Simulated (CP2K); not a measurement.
Two runs for the S L₂,₃ edge of 3-formylthiophene. Run A: CP2K XAS_TDP, all-electron GAPW, PBEh(45%), aug-cc-pVDZ, TDA, ZORA, spin–orbit coupling. Run B differs in one setting.

First lines with a strength over 0.0003. A:

| atom | energy (eV) | states | strength, one atom |
| --- | --- | --- | --- |
| S6 (bonded to 2 C) | 164.14 | 1 | 0.0003 |
|  | 164.65 | 1 | 0.0022 |
|  | 164.93 | 1 | 0.0018 |
|  | 165.73 | 2 | 0.0017 |
|  | 166.04 | 1 | 0.0035 |

B:

| atom | energy (eV) | states | strength, one atom |
| --- | --- | --- | --- |
| S6 (bonded to 2 C) | 167.08 | 2 | 0.0004 |
|  | 167.61 | 1 | 0.0021 |
|  | 167.87 | 1 | 0.0019 |
|  | 168.29 | 1 | 0.0003 |
|  | 168.67 | 2 | 0.0017 |

Which was it: GW2X switched on, the basis, the functional?

GW2X switched on. GW2X shifts the lines nearly together; each 2p level gets its own shift. The lowest line over the strength cut lies at 167.08 eV, against 164.14 eV (PBEh(45%), aug-cc-pVDZ).

Wall times of the underlying runs (CP2K, core-level spectrum, PBEh(45%), all-electron, C5H4OS, 11 atoms, basis aug-cc-pVDZ): 2 runs, 36 s to 1.8 min each, on 2 threads of Arm Neoverse V1, shared host.

[Hosts, paths, dates, database ids (printed as entryN), source tags and the programs' standing remarks are cut or masked in the printed files.]
